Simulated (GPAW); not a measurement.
## Nb chain with two Cu atoms in line: current against bias, fitted and tested on a withheld row

System: Nb chain with two Cu atoms in line, 14 Nb and 2 Cu in the cell. Cell as run: a = 9.000, b = 9.000, c = 37.446 Å, angles 90.0, 90.0, 90.0°, 16 atoms. From the study “The basis that the transmission of a Nb chain with two Cu atoms in line needs”.

Method: GPAW LCAO, PAW setups; Landauer transmission from Green's functions with principal layers (ASE), zero bias; GPAW LCAO, PAW setups; Landauer transmission from Green's functions with principal layers (ASE), zero bias (GPAW 26.7.0). Settings shared by all rows: DZP basis, PBE, grid spacing 0.2 Å, smearing width 0.1 eV, energies (-2, 2, 0.05) eV, broadening 0.0001 eV, 1×1×2 SCF mesh, 10 k-points along the leads, period 11.75 Å, temperature 500 K. The geometry was built from estimated bond lengths and not relaxed, so the numbers describe this model structure. The run had no spin polarisation, so a magnetic state, which chains and small molecules with open shells often have, wasn't tested. The currents use the zero-bias T(E) throughout, which holds only while the bias is small against the distance to the nearest feature.

Current through one cell, from the zero-bias transmission. not self-consistent under bias; the bias window is split evenly.

The table, with one value held back:

```tsv
bias (V)	current (μA)
0.1	7.7
0.2	15.4
0.5	38.4
1	77.0
1.5	?
2	154.9
```

Q: Fit the rows given and predict the current at bias = 1.5 V.

**Law.** With a transmission fixed at zero bias and a window split evenly, the current is odd in the bias: the first term is the conductance and the next ones follow the change of the transmission across the window. In symbols, I = c1 V + c3 V³ + c5 V⁵, with current in μA.

**Fit.** Least squares on 5 rows gives c1 = 76.801, c3 = 0.20584 and c5 = -0.010922.

```tsv
bias (V)	computed	fit	computed − fit
0.1	7.7	7.68	0.02
0.2	15.4	15.36	0.04
0.5	38.4	38.43	-0.03
1	77.0	77.00	0.00
2	154.9	154.90	0.00
```

In this fit the linear term is a conductance of 0.991 G₀ (G₀ = 77.48 μS).

**Prediction.** At bias = 1.5 V the law predicts 115.81 μA. The computed value is 115.8 μA, within one unit of its last digit of the prediction. The row lies between fitted rows, so this is an interpolation. The miss is of the size of the rounding of the printed values.

Run time: 3.6 min on 1 thread of Arm Neoverse V2, shared host (GPAW, transmission, PBE, LCAO, Nb7Cu, 16 atoms, k-mesh 1×1×2, basis dzp, transverse mesh 1×1).

[Logs are printed without paths, hosts, clocks, repeated set-up lines and the standing remarks that a program may print on its own settings, such as how far it seeks lower states.]

[Hosts, paths, dates, database ids (printed as entryN), source tags and the programs' standing remarks are cut or masked in the printed files.]
